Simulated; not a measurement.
# Electron–phonon scattering in LuBi (Fm-3m)

Aim: how strongly do electrons couple to phonons in LuBi (Fm-3m), and what resistivity does that give?

Calculated with an electronic-structure code; DFT PBEsol, scalar-relativistic, plane waves, PAW; PAW set soft_1.

**1. The starting structure**

Symmetry: Fm-3m, No. 225, cubic system. Conventional cell: a = 6.204 Å, b = 6.204 Å, c = 6.204 Å, α = 90.00°, β = 90.00°, γ = 90.00°. Lu has 6 Bi at 3.10 Å nearest. Nearest to Bi lie 6 Lu at 3.10 Å. Farther neighbours are not listed.

Coordinates:

```cif
data_structure
_symmetry_space_group_name_H-M 'P 1'
_symmetry_Int_Tables_number 1
_cell_length_a 4.3868
_cell_length_b 4.3868
_cell_length_c 4.3868
_cell_angle_alpha 60.000
_cell_angle_beta 60.000
_cell_angle_gamma 60.000
_cell_volume 59.70
loop_
_atom_site_label
_atom_site_type_symbol
_atom_site_fract_x
_atom_site_fract_y
_atom_site_fract_z
_atom_site_occupancy
Lu1 Lu 0.50000 0.50000 0.50000 1
Bi2 Bi 0.00000 0.00000 0.00000 1
```

**2. Relaxation**

Lattice constant and positions set the bands and the force constants, so the cell is relaxed first.

File input.yaml:

```yaml
crystal:
  lattice:
    - [0.0, 3.1019669897, 3.1019669897]
    - [3.1019669897, 0.0, 3.1019669897]
    - [3.1019669897, 3.1019669897, 0.0]
  atoms:
    - { symbol: Lu, position: [0.5, 0.5, 0.5] }
    - { symbol: Bi, position: [0.0, 0.0, 0.0] }
kpoints:
  mp_grid: { grid: [8, 8, 8] }
hamiltonian:
  xc: pbesol
  pseudopotentials: { kind: paw, paw: { folder: soft_1 }, xc_functional: pbe }
scf:
  occupations: { method: gaussian, width: 0.1 }
output:
  forces: true
  stress: true
  eigenvalues: true
relax:
  adjacent_minimum: "off"
  f_tol: 0.005
  max_steps: 80
  cell: { stress_tol: 0.05 }
```

Command:

```console
$ dft run input.yaml --threads 16 --pin off --max-ram 92160MiB --backend cuda --events-out ev --progress --plain --runs-dir out --max-vram 78GiB
```

Numbers of over 12 decimals in the logs are rounded to 6 here.

The log of the run:

```text
Engine: dft, aarch64-unknown-linux-gnu
Pseudopotentials: kind: paw
Pseudopotential: Lu, paw, valence charge 25, recommended cutoff 420 eV (normal), soft_1/Lu.paw
Pseudopotential: Bi, paw, valence charge 15, recommended cutoff 420 eV (normal), soft_1/Bi.paw
Functional definition: PBEsol
  exchange = pbesol_x
  correlation = pbesol_c
[...]
Crystal: 2 atoms, lattice volume = 59.695 Å³
Basis set: ecut = 420 eV, 1211 PW (Γ), exchange–correlation on 60×60×60 points (8 copies of the dense FFT grid, shifted against one another)
Bands: 24, of which v1, the nominal top of the filled ones, is band 20 counted from 1 (19 counted from 0)
Symmetry: 48 space group operations
Space group: Fm-3m (ITA 225), of the structure as read, at distance tolerance 3.9e-5 Å
k-points: 29 of 512
Non-local potential: Lu, projectors of the file, l = 0: 3, l = 1: 2, l = 2: 2, l = 3: 3
Non-local potential: Bi, projectors of the file, l = 0: 2, l = 1: 2, l = 2: 2, l = 3: 1
PAW form: soft (Blöchl's): semilocal exchange-correlation on the pseudo side does not see the compensation charge
PAW frozen core: Lu, regenerated for the run's functional, and the local potential with it (the file was generated under x = pbe(κ = 0.804, μ = 0.219515), c = pbe(β = 0.066725))
PAW frozen core: Bi, regenerated for the run's functional, and the local potential with it (the file was generated under x = pbe(κ = 0.804, μ = 0.219515), c = pbe(β = 0.066725))
PAW one-centre angular grid: Lu, 590 points (default); XC on 64 Gauss nodes
PAW one-centre angular grid: Bi, 590 points (default); XC on 64 Gauss nodes
Initial density: superposition of atomic densities (chi_scale 0.1, normalization cell, long waves kept (reshape's long-wave potential 0.00 eV rms))
Initial wavefunctions: pseudopotential atomic-orbital guess
[...]
Functional: x = pbesol(κ = 0.804, μ = 0.123457), c = pbesol(β = 0.046)
SCF iter   1: F=—  HF=-26858.633893 eV  |F-HF|=—  |Δ(HF+E_count)|=         —  Δρ=4.76e-2  dr2=1.72e0  ethr=3.10e-3  ⟨swp⟩=5.3  Hψ=3453  notcnv=0
preconditioner: auto → Kerker (q_TF=auto, 2.552 Å⁻¹)  [metal: Δε(μ)=0.060 eV  Ē_g=15.836 eV  σ=0.100 eV  W_gap=0.32  n_scr=14 (ndim 8)  ℏωp=29.6 eV  f_vac=0.000  D(μ)=1.12/eV (n_scr^D=8)]
SCF iter   2: F=—  HF=-26858.200908 eV  |F-HF|=—  |Δ(HF+E_count)|=   4.33e-1  Δρ=2.13e-2  dr2=3.48e-1  ethr=3.10e-3  ⟨swp⟩=4.1  Hψ=1726  notcnv=0
[...]
SCF iter   9: F=-26858.065328 eV  HF=-26858.065328 eV  |F-HF|=6.29e-8  |Δ(HF+E_count)|=   1.53e-8  Δρ=1.02e-5  dr2=4.97e-8  ethr=2.50e-10  ⟨swp⟩=7.6  Hψ=6100  notcnv=0
SCF 1 converged in 9 iterations: F = -26858.065328 eV  dr2 = 4.97e-8
  greatest PAW one-centre occupation: 0.998 electrons in one spin orbital (limit 2), on the Lu atom at site 0 (counted from 0), in its partial waves of l = 0
relax step   1: F+E_penalty+E_count = -26858.06532760 eV  Δ(F+E_penalty+E_count) = +0.000e0 eV  max|allowed force component| = 1.199e-23 eV/Å  Δτ_max = 0.0000 Å  P = -1.921 GPa  Ω = 59.695 Å³  (9 SCF iters, dr2 threshold 1.00e-7 eV, accepted)
[...]
Crystal: 2 atoms, lattice volume = 56.464 Å³
Basis set: ecut = 420 eV, 1067 PW (Γ), exchange–correlation on 60×60×60 points (8 copies of the dense FFT grid, shifted against one another)
[...]
iter 1 solved again at ethr=3.20e-5 eV; its pass at ethr=3.10e-3 eV (dr2=1.28e-2 eV) is discarded
SCF iter   1: F=—  HF=-26858.077451 eV  |F-HF|=—  |Δ(HF+E_count)|=         —  Δρ=3.17e-3  dr2=1.32e-2  ethr=3.20e-5  ⟨swp⟩=2.0  Hψ=5704  notcnv=0
preconditioner: auto → Kerker (q_TF=auto, 2.576 Å⁻¹)  [metal: Δε(μ)=0.081 eV  Ē_g=15.775 eV  σ=0.100 eV  W_gap=0.40  n_scr=14 (ndim 8)  ℏωp=30.5 eV  f_vac=0.000  D(μ)=0.81/eV (n_scr^D=0)]
SCF iter   2: F=—  HF=-26858.074246 eV  |F-HF|=—  |Δ(HF+E_count)|=   3.20e-3  Δρ=2.04e-3  dr2=5.49e-3  ethr=3.20e-5  ⟨swp⟩=2.0  Hψ=745  notcnv=0
[...]
SCF iter   9: F=-26858.072720 eV  HF=-26858.072720 eV  |F-HF|=2.65e-8  |Δ(HF+E_count)|=   7.39e-8  Δρ=5.08e-6  dr2=2.15e-8  ethr=5.00e-10  ⟨swp⟩=5.8  Hψ=3184  notcnv=0
SCF 2 converged in 9 iterations: F = -26858.072720 eV  dr2 = 2.15e-8
relax step   2: F+E_penalty+E_count = -26858.07272042 eV  Δ(F+E_penalty+E_count) = -7.393e-3 eV  max|allowed force component| = 3.123e-26 eV/Å  Δτ_max = 0.0000 Å  P = +1.405 GPa  Ω = 56.464 Å³  energy of the carried Pulay correction = +6.241e-4 eV  (9 SCF iters, dr2 threshold 2.00e-7 eV, accepted)
[...]
Crystal: 2 atoms, lattice volume = 57.785 Å³
[...]
iter 1 solved again at ethr=5.84e-6 eV; its pass at ethr=3.10e-3 eV (dr2=2.34e-3 eV) is discarded
[...]
SCF iter   6: F=-26858.077859 eV  HF=-26858.077859 eV  |F-HF|=9.38e-9  |Δ(HF+E_count)|=   2.14e-7  Δρ=1.08e-5  dr2=3.97e-8  ethr=5.00e-10  ⟨swp⟩=9.0  Hψ=5375  notcnv=0
SCF 3 converged in 6 iterations: F = -26858.077859 eV  dr2 = 3.97e-8
relax step   3: F+E_penalty+E_count = -26858.07785893 eV  Δ(F+E_penalty+E_count) = -5.139e-3 eV  max|allowed force component| = 1.930e-24 eV/Å  Δτ_max = 0.0000 Å  P = -0.069 GPa  Ω = 57.785 Å³  energy of the carried Pulay correction = +3.648e-4 eV  (6 SCF iters, dr2 threshold 2.00e-7 eV, accepted)
[...]
relax step   4: F+E_penalty+E_count = -26858.07788500 eV  Δ(F+E_penalty+E_count) = -2.607e-5 eV  max|allowed force component| = 4.481e-25 eV/Å  Δτ_max = 0.0000 Å  P = -0.002 GPa  Ω = 57.723 Å³  energy of the carried Pulay correction = +3.770e-4 eV  (4 SCF iters, dr2 threshold 1.18e-8 eV, accepted)
[...]
iter 1 solved again at ethr=1.00e-8 eV; its pass at ethr=3.10e-3 eV (dr2=4.00e-6 eV) is discarded
SCF iter   1: F=—  HF=-26858.077505 eV  |F-HF|=—  |Δ(HF+E_count)|=         —  Δρ=3.11e-5  dr2=1.12e-7  ethr=1.00e-8  ⟨swp⟩=5.4  Hψ=6948  notcnv=0
[...]
SCF iter   2: F=—  HF=-26858.077524 eV  |F-HF|=—  |Δ(HF+E_count)|=   1.83e-5  Δρ=2.07e-5  dr2=1.03e-7  ethr=2.81e-10  ⟨swp⟩=3.0  Hψ=1734  notcnv=0
SCF iter   3: F=—  HF=-26858.077524 eV  |F-HF|=—  |Δ(HF+E_count)|=   7.62e-9  Δρ=8.83e-6  dr2=1.11e-8  ethr=2.56e-10  ⟨swp⟩=3.0  Hψ=1422  notcnv=0
SCF iter   4: F=—  HF=-26858.077524 eV  |F-HF|=—  |Δ(HF+E_count)|=   3.29e-9  Δρ=4.26e-6  dr2=2.01e-9  ethr=2.78e-11  ⟨swp⟩=2.3  Hψ=1321  notcnv=0
SCF iter   5: F=—  HF=-26858.077524 eV  |F-HF|=—  |Δ(HF+E_count)|=   2.10e-9  Δρ=1.35e-6  dr2=1.81e-10  ethr=5.01e-12  ⟨swp⟩=2.1  Hψ=1320  notcnv=0
SCF iter   6: F=-26858.077524 eV  HF=-26858.077524 eV  |F-HF|=1.46e-11  |Δ(HF+E_count)|=  4.15e-10  Δρ=2.17e-7  dr2=5.29e-12  ethr=1.00e-12  ⟨swp⟩=7.1  Hψ=5738  notcnv=0
SCF 5 converged in 6 iterations: F = -26858.077524 eV  dr2 = 5.29e-12
relax step   5: F+E_penalty+E_count = -26858.07752361 eV  Δ(F+E_penalty+E_count) = +3.614e-4 eV  max|allowed force component| = 2.524e-28 eV/Å  Δτ_max = 0.0000 Å  P = -0.007 GPa  Ω = 57.723 Å³  stress off target by 6.77e-3 GPa  SCF on the basis re-selected at this cell (its energy is not comparable with the rows above)  (6 SCF iters)
basis re-selected at this cell: Δ(F+E_penalty+E_count) = +3.614e-4 eV, ΔP = -0.005 GPa vs the last step (what re-selecting the basis moved, of the pressure what is left beyond the Pulay correction that the steps carried, after the strain that the cell walked since its last selection, with what the two solves' SCF thresholds leave and, on support functions, any second-order correction that the steps lacked; it is no m [...]
SCF converged after 6 iterations
Free energy (F): -26858.077524 eV
Harris-Foulkes:  -26858.077524 eV  (|F-HF|=1.46e-11)
Internal energy: -26858.074685 eV  (E = F + TS)
E sigma→0 (E₀):  -26858.076105 eV
Entropy (-TS):   -0.002838 eV (-1.419 meV/atom)
Fermi energy:    13.137345 eV
--- Per-component energies (eV) ---
  E_band       = -87.872833
  E_kinetic    = 677.166127
  E_local      = -8406.303317  (includes V_loc(G=0)·N_el)
  E_nonlocal   = 1095.175687
  E_hartree    = 3476.862058
  E_xc         = -356.405749
  E_vxc        = -382.983790  (∫ρ·V_xc dr)
  E_paw        = -17812.993686  (= ΣΔE_a)
  E_vpaw       = -24.651789  (= ΣTr[D̂ρ^β])
  E_aug_tail   = 0.000172  (compensation charges beyond the density's cutoff)
  E_ewald      = -5532.857656
  E_core_change = 1.281679  (= ΣΔE_core)
  E_smearing   = -0.002838  (= −TS)
  E_closure    = 0.000000  (closes the sum)
  Σ components = -26858.077524   (vs F -26858.077524, Δ=0.00e0)
--- Forces (eV/Å), atoms counted from 1 ---
  atom   1  Lu     0.00000000    -0.00000000    -0.00000000
  atom   2  Bi    -0.00000000    -0.00000000     0.00000000
  max |Σ_I F_I| component: 1.58e-28 eV/Å
--- Stress (GPa, compression-positive) ---
       -0.006769      -0.000000      -0.000000
       -0.000000      -0.006769      -0.000000
       -0.000000      -0.000000      -0.006769
  P = ⅓ Tr σ = -0.0068 GPa (-0.068 kbar)
--- Band table (eV; the first three rows and the last of 29) ---
  k-point 0: bands = [... 16 lower, 7.5916, 14.0765, 14.0765, 14.0765, 14.2514, 14.2514, 14.2514, 15.1112]
  k-point 1: bands = [... 16 lower, 7.5917, 12.1434, 13.0707, 13.0707, 14.4878, 14.5423, 14.5423, 16.2392]
  k-point 2: bands = [... 16 lower, 7.5921, 10.1677, 12.0803, 12.0803, 14.6091, 15.0132, 15.0132, 17.8902]
  k-point 28: bands = [... 16 lower, 7.5978, 10.2697, 10.2697, 10.3288, 15.4037, 15.4883, 15.4883, 16.7804]
--- Relaxed structure (4 steps of the walk, 4 accepted, 1 SCFs on fresh bases) ---
  F+E_penalty+E_count = -26858.07752361 eV   max|allowed force component| = 2.524e-28 eV/Å   (the final SCF, on the basis selected at the relaxed cell)
  cell:  # Å, volume = 57.7225 Å³
    - [0, 3.067409, 3.067409]
    - [3.067409, 0, 3.067409]
    - [3.067409, 3.067409, 0]
  atoms:
    - { symbol: Lu, position: [0.500000, 0.500000, 0.500000] }
    - { symbol: Bi, position: [0, 0, 0] }
```

Wall time 3.4 s (1 × NVIDIA GB200 with 16 threads of Arm Neoverse V2, shared host); peak memory 1.1 GiB.

Relaxation path:

| step | energy less that of the first step (eV) | largest force component (eV/Å) | pressure (GPa) | volume (Å³) |
| --- | --- | --- | --- | --- |
| 1 | 0.0000 | 0.0000 | -1.92 | 59.70 |
| 2 | -0.0074 | 0.0000 | 1.41 | 56.46 |
| 3 | -0.0125 | 0.0000 | -0.07 | 57.79 |
| 4 | -0.0126 | 0.0000 | 0.00 | 57.72 |
| 5* | -0.0122 | 0.0000 | -0.01 | 57.72 |

Relaxation steps marked * repeat the geometry before them on a plane-wave basis chosen anew for their cell, so energy and pressure can jump there.

Forces are held to the 48 operations that the run works with; a distortion that breaks them can't arise in this run.

| conventional cell, symmetrised | before | after | change |
| --- | --- | --- | --- |
| a (Å) | 6.204 | 6.135 | -1.1 % |
| b (Å) | 6.204 | 6.135 | -1.1 % |
| c (Å) | 6.204 | 6.135 | -1.1 % |
| volume (Å³/atom) | 29.85 | 28.86 | -3.3 % |

The relaxed structure:

```xyz
2
Lattice="0.0000 3.0674 3.0674 3.0674 0.0000 3.0674 3.0674 3.0674 0.0000" Properties=species:S:1:pos:R:3 pbc="T T T"
Lu    3.0674    3.0674    3.0674
Bi    0.0000    0.0000    0.0000
```

Numbers from this step:

- pressure: -0.006769 GPa
- volume per atom: 28.86 Å³/atom
- metallic on mesh: yes
- gap on the k-mesh: 0 eV

The largest force is now zero by symmetry and the largest stress component 0.0068 GPa, small enough for phonons.

**3. Resistivity: q 2×2×2, k 6×6×6, scattering 12×12×12**

Phonons, couplings and the Boltzmann equation in one run.

File input.yaml:

```yaml
crystal:
  lattice:
    - [0.0, 3.0674092755, 3.0674092755]
    - [3.0674092755, 0.0, 3.0674092755]
    - [3.0674092755, 3.0674092755, 0.0]
  atoms:
    - { symbol: Lu, position: [0.5, 0.5, 0.5] }
    - { symbol: Bi, position: [0.0, 0.0, 0.0] }
kpoints:
  mp_grid: { grid: [6, 6, 6] }
hamiltonian:
  xc: pbesol
  pseudopotentials: { kind: paw, paw: { folder: soft_1 }, xc_functional: pbe }
scf:
  occupations: { method: methfessel_paxton, width: 0.2 }
output:
  eigenvalues: true
phonons:
  method: dfpt
  qmesh: [2, 2, 2]
  temperatures: { t_max: 1000, t_step: 50 }
  qpath:
    path:
      - [[0.0, 0.0, 0.0], [0.5, 0.0, 0.5], [0.625, 0.25, 0.625]]
      - [[0.375, 0.375, 0.75], [0.0, 0.0, 0.0], [0.5, 0.5, 0.5], [0.5, 0.25, 0.75], [0.5, 0.0, 0.5]]
    npoints: 6
  electrical_resistivity:
    mesh: [12, 12, 12]
    temperatures: [20.0, 50.0, 80.0, 100.0, 150.0, 200.0, 273.0, 300.0, 400.0, 500.0, 600.0, 800.0]
  superconductivity: { mesh: [12, 12, 12] }
```

The log of the run:

```text
[...]
Crystal: 2 atoms, lattice volume = 57.723 Å³
Basis set: ecut = 420 eV, 1139 PW (Γ), exchange–correlation on 60×60×60 points (8 copies of the dense FFT grid, shifted against one another)
Bands: 24, of which v1, the nominal top of the filled ones, is band 20 counted from 1 (19 counted from 0)
Symmetry: 48 space group operations
k-points: 16 of 216
[...]
SCF iter   1: F=—  HF=-26858.648117 eV  |F-HF|=—  |Δ(HF+E_count)|=         —  Δρ=4.87e-2  dr2=1.74e0  ethr=3.10e-3  ⟨swp⟩=4.9  Hψ=1880  notcnv=0
[...]
SCF iter   2: F=—  HF=-26858.191641 eV  |F-HF|=—  |Δ(HF+E_count)|=   4.56e-1  S|Δr|=    0.00e0  Δρ=1.75e-2  dr2=2.54e-1  ethr=3.10e-3  ⟨swp⟩=4.5  Hψ=1193  notcnv=0
[...]
SCF iter  10: F=-26858.066883 eV  HF=-26858.066883 eV  |F-HF|=7.28e-12  |Δ(HF+E_count)|=  9.82e-11  S|Δr|=    0.00e0  Δρ=9.54e-8  dr2=1.68e-12  ethr=1.00e-12  ⟨swp⟩=8.1  Hψ=3253  notcnv=0
SCF 1 converged in 10 iterations: F = -26858.066883 eV  dr2 = 1.68e-12
[...]
SCF iter   1: F=—  HF=-26858.066871 eV  |F-HF|=—  |Δ(HF+E_count)|=         —  Δρ=3.90e-7  dr2=3.19e-11  ethr=9.72e-9  ⟨swp⟩=5.4  Hψ=3808  notcnv=0
eigensolver tolerance schedule: the retry pair's looser diagonalisation over-reported the residual by 121756.86 of it (diagonalisation noise at 0.62 of the residual, at the tolerance the schedule requests for it); recorded, not acted on — ethr = c·dr2/N_el stays at c = 1.0e-1
[...]
SCF iter   2: F=—  HF=-26858.066883 eV  |F-HF|=—  |Δ(HF+E_count)|=   1.11e-5  S|Δr|=    0.00e0  Δρ=1.60e-7  dr2=6.07e-12  ethr=1.00e-12  ⟨swp⟩=5.5  Hψ=3367  notcnv=0
SCF iter   3: F=-26858.066883 eV  HF=-26858.066883 eV  |F-HF|=3.64e-12  |Δ(HF+E_count)|=  3.64e-12  S|Δr|=    0.00e0  Δρ=1.02e-7  dr2=2.63e-12  ethr=1.00e-12  ⟨swp⟩=3.0  Hψ=923  notcnv=0
SCF 2 converged in 3 iterations: F = -26858.066883 eV  dr2 = 2.63e-12
phonons: the bands overlap, so this run is a metal and interpolates without the dipole-dipole term. If the crystal is really an insulator or semiconductor, its LO-TO splitting is missing
[...]
NSCF: frozen V_eff on 16 k-points, pencils in batches of 32, up to order 96
[...]
NSCF: frozen V_eff on 16 k-points
[...]
SCF 3 converged in 10 iterations: F = -26858.066883 eV  dr2 = 1.67e-12
[...]
SCF converged after 10 iterations
[...]
Hall coefficient in a weak field at 50 K (a third of the trace): 2.348e-9 m³/C (as a tensor it moves by 17.9 % between the two finest meshes); by each state's relaxation time: 1.537e-9 m³/C; by a constant relaxation time: 7.838e-10 m³/C
  mean free path at 80 K (of a tensor a third of its trace): 138 nm by what each carries, 116 by the Fermi surface alone
[...]
the resistivity times a path that all electrons share, by the Fermi surface of the deck's mesh alone (a third of the trace): 5.478e-15 Ω·m²
  not converged in the mesh (λ; λ_tr; the resistivity at 20 K by 24.39 %; the resistivity at 50 K by 57.88 %; the resistivity at 80 K by 61.89 %; the resistivity at 100 K by 62.58 %; the resistivity at 150 K by 63.02 %; the resistivity at 200 K by 62.94 %; the resistivity at 273 K by 62.56 %; the resistivity at 300 K by 62.37 %; the resistivity at 400 K by 61.57 %; the resistivity at 500 K by 60.68 %; the resistivity [...]
  vibrations of 8 cells: unjudged by the run; compare a larger repeat
  the changes of the potential over all sites missed a rigid shift's by 0.00 % (the site terms' by 0.01 %)
  at the force constants' own smearing the fine mesh and the k-points of their solves give squared frequencies that differ by 11.8 % of the larger at the most, at (0, -0.5, -0.5)
--- Superconductivity: potentials and phonons of a 2×2×2 supercell ---
           mesh         λ    ħω_log (meV)  μ* declared at (meV)
       12×12×12    0.1208           9.793               12.058
          6×6×6    0.1340          10.562               12.352
          3×3×3    0.1120          11.076               12.402
  λ by the species' shares of the modes' patterns: Lu 0.0608, Bi 0.0599
  with the Fermi level up to 15.9 meV (the hardest mode) off, states and modes as they are: density of states 0.1448 to 0.1473 /eV of one spin and cell, λ 0.1198 to 0.1220
  transition temperature on the deck's mesh (K), isotropic and anisotropic, restricted to the Fermi surface (FSR) and over the full bandwidth (FBW), and the last with the density of states resolved in a narrower window:
        μ*   McMillan   Allen–Dynes      iso. FSR      iso. FBW    aniso. FSR    aniso. FBW  narrow window
      0.08      0.000         0.000    none_found    none_found    none_found    none_found     none_found
      0.10      0.000         0.000    none_found    none_found    none_found    none_found     none_found
      0.12          -             -    none_found    none_found    none_found    none_found     none_found
      0.13          -             -    none_found    none_found    none_found    none_found     none_found
      0.14          -             -    none_found    none_found    none_found    none_found     none_found
      0.16          -             -    none_found    none_found    none_found    none_found     none_found
      0.20          -             -    none_found    none_found    none_found    none_found     none_found
  none_found: no transition down to 0.1 K
  isotope coefficients −∂ln Tc/∂ln M under μ* = 0.13, the force constants as they are, of the isotropic transitions restricted to the Fermi surface and over the full bandwidth: Lu - and -, Bi - and -
  not converged in the mesh (λ): between neighbouring meshes, the two finest first, λ moves by 11.00 % and 16.46 % and the anisotropic transition temperature over the full bandwidth at μ* = 0.13 by nothing (neither mesh has one) and nothing (neither mesh has one); converged means that the two finest part by at most 2.00 % and 5.00 %
  vibrations of 8 cells: unjudged by the run; compare a larger repeat
[...]
```

The job ended after 11 s (1 × NVIDIA GB200 with 16 threads; peak memory 2.2 GiB; 67 s of CPU time).

In the SCF lines HF is the Harris–Foulkes energy and dr2 the Hartree energy of the density residual, in eV; the loop may stop once dr2 is under the threshold and the program's other checks hold. Hψ counts applications of the Hamiltonian.

This step gave:

```yaml
zero_point_energy: 0.03202 eV/cell
share_of_imaginary_modes_in_the_plain_interpolation_between_solved_wavevectors: 0
highest_frequency_solved_or_plainly_interpolated: 127.7 cm⁻¹
debye_temperature_second_moment: 168 K
resistivity_at_300_k: 23.06 μΩ cm
coupling_constant_lambda: 0.1208
density_of_states_at_the_fermi_level: 0.1458 states/eV a spin and cell
log_mean_phonon_energy_omega_log: 9.793 meV
transport_coupling_constant_lambda_tr: 0.1294, 0.1294, 0.1294 (xx, yy, zz)
drude_plasma_energy: 2.573, 2.573, 2.573 eV (xx, yy, zz)
resistivity_times_mean_free_path: 54.78, 54.78, 54.78 × 10⁻¹⁶ Ω m² (xx, yy, zz)
second_moment_phonon_energy_omega: 12.06 meV
coupling_lambda_by_branch: 0.0143, 0.0151, 0.0167, 0.0307, 0.0248, 0.019 (branches by rank of frequency)
```

Phonon-limited, linearised Boltzmann equation on a 12x12x12 mesh. The resistivity, along x by temperature:

| temperature (K) | resistivity, along x (μΩ cm) |
| --- | --- |
| 20 | 0.211 |
| 50 | 2.01 |
| 80 | 4.74 |
| 100 | 6.55 |
| 150 | 10.9 |
| 200 | 15 |
| 273 | 20.9 |
| 300 | 23.1 |
| 400 | 31.0 |
| 500 | 38.9 |
| 600 | 46.7 |
| 800 | 62.2 |

By its own test the run is not converged in the mesh. λ = 0.121 and 23.1 μΩ cm at 300 K. The run's own test puts 62 % between its two finest meshes on the component of the resistivity at 300 K that moves most, so it is not converged. By the run's own test λ moves by 11 % between its two finest scattering meshes.

(Part 1 of 2 ends here.)

[Logs are printed without paths, hosts, clocks, repeated set-up lines and the standing remarks that a program may print on its own settings, such as how far it seeks lower states.]

[Hosts, paths, dates, database ids (printed as entryN), source tags and the programs' standing remarks are cut or masked in the printed files.]
